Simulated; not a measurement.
## TiSe2 monolayer (2H): energy less the reference against strain, fitted and tested on a withheld row

System: TiSe2 monolayer (2H), 1 Ti and 2 Se in the cell.

Method: DFT PBE, scalar-relativistic, plane waves, PAW; PAW set soft_1. Settings shared by all rows: cutoff 420 eV. The width is clamped, so the contraction across the strain that a free sheet shows is left out. The starting cell was built on a prototype and not taken from a measurement. Only the zone centre was solved, so an instability at another wavevector cannot show here.

Energies are extrapolated to zero smearing, and E0 is that at rest; the cell is clamped and the atoms are relaxed.

Computed values, one withheld:

| strain (%) | energy less the reference (meV/atom) |
| --- | --- |
| -3 | 7.75 |
| -2 | 3.40 |
| -1 | 0.84 |
| 0 | 0.00 |
| 1 | 0.82 |
| 2 | 3.24 |
| 3 | ? |
| 4 | 12.61 |
| 5 | 19.41 |

Q: What energy less the reference should the row at strain = 3 % hold? Fit a suitable law to the other rows.

**Law.** Counted from rest, the energy starts with the square of the strain, and a cubic term holds the first anharmonic part. In symbols, E = c2 x² + c3 x³, x in %, with energy less the reference in meV/atom.

**Fit.** Least squares on 7 rows gives c2 = 0.82965 and c3 = -0.010587.

| strain (%) | computed | fit | computed − fit |
| --- | --- | --- | --- |
| -3 | 7.75 | 7.753 | -0.003 |
| -2 | 3.40 | 3.403 | -0.003 |
| -1 | 0.84 | 0.840 | 0.000 |
| 1 | 0.82 | 0.819 | 0.001 |
| 2 | 3.24 | 3.234 | 0.006 |
| 4 | 12.61 | 12.597 | 0.013 |
| 5 | 19.41 | 19.418 | -0.008 |

The cubic term is negative, so stretching costs less than compression of the same size.

**Prediction.** At strain = 3 % the law predicts 7.181 meV/atom. The computed value is 7.19 meV/atom, 0.009 above the prediction. The row lies between fitted rows, so this is an interpolation. The miss is 1.4 times the rms residual of the fit, 0.006.

Wall times in the study that this comes from, which may hold more runs than are used here (PBE, TiSe2, 3 atoms, cutoff 420 eV), all on 4 threads of Arm Neoverse V1, shared host:

| run | k-mesh | runs | wall time |
| --- | --- | --- | --- |
| cell relaxation | 6×6×1 | 1 | 13 s |
| cell relaxation | 9×9×1 | 2 | 16 to 20 s each |
| DFPT phonons | 9×9×1 | 9 | 53 to 84 s each |
| relaxation of atoms | 9×9×1 | 8 | 25 to 29 s each |

[Hosts, paths, dates, database ids (printed as entryN), source tags and the programs' standing remarks are cut or masked in the printed files.]
